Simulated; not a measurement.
Computed results, one entry a study.

**Rock-salt BaO, displaced supercell (64 atoms) in motion**

The cell holds 64 atoms: 32 Ba and 32 O. Its edges and angles: a = 11.078 Å, b = 11.078 Å, c = 11.078 Å, α = 90.0°, β = 90.0°, γ = 90.0°. It derives from BaO (rock-salt), repeated 2×2×2. rock-salt BaO (a = 5.539 A), 2 x 2 x 2 conventional cells; every coordinate displaced by a Gaussian of 0.09 A.

* method: Kohn-Sham DFT, PBE, PAW (set soft_2), plane waves
* program: unnamed code
* settings of one run: cutoff 420 eV, 1×1×1 k-mesh, Fermi-Dirac occupations, smearing width 0.025 eV, threads 4, repeats 1×1×1
* cost: 3 runs, 25 min in all on 4 threads of Arm Neoverse V2, shared host (the runs of this entry)
* notes: One k-point samples the zone, so gaps and level spacings can miss the band edges. The pressure of 2.9 GPa is that of one thermal frame at a volume set beforehand, without the kinetic term. No spin–orbit coupling is included, so levels derived from the heavy atoms are approximate.
* mean temperature, second half: 318.3 K
* temperature swing, second half: 17.87 K
* mean pressure, second half: 3.523 GPa
* slope of the conserved energy against time, by least squares: -0.0146 meV/atom/ps
* free energy per atom: -3259.6757 eV/atom
* density: 5.993 g/cm³
* pressure: 2.943 GPa
* r.m.s. force component: 0.3492 eV/Å
* spacing of highest filled and lowest empty level: 1.957 eV
* wall time of the 3 DFT runs: 25 min

Over the second half of 280 fs the temperature averages 318 K with swings of 18 K r.m.s. The conserved energy stays within 0.013 meV/atom, peak to peak. The run spans 0.28 ps, too short for its means to be equilibrium values.

[Hosts, paths, dates, database ids (printed as entryN), source tags and the programs' standing remarks are cut or masked in the printed files.]
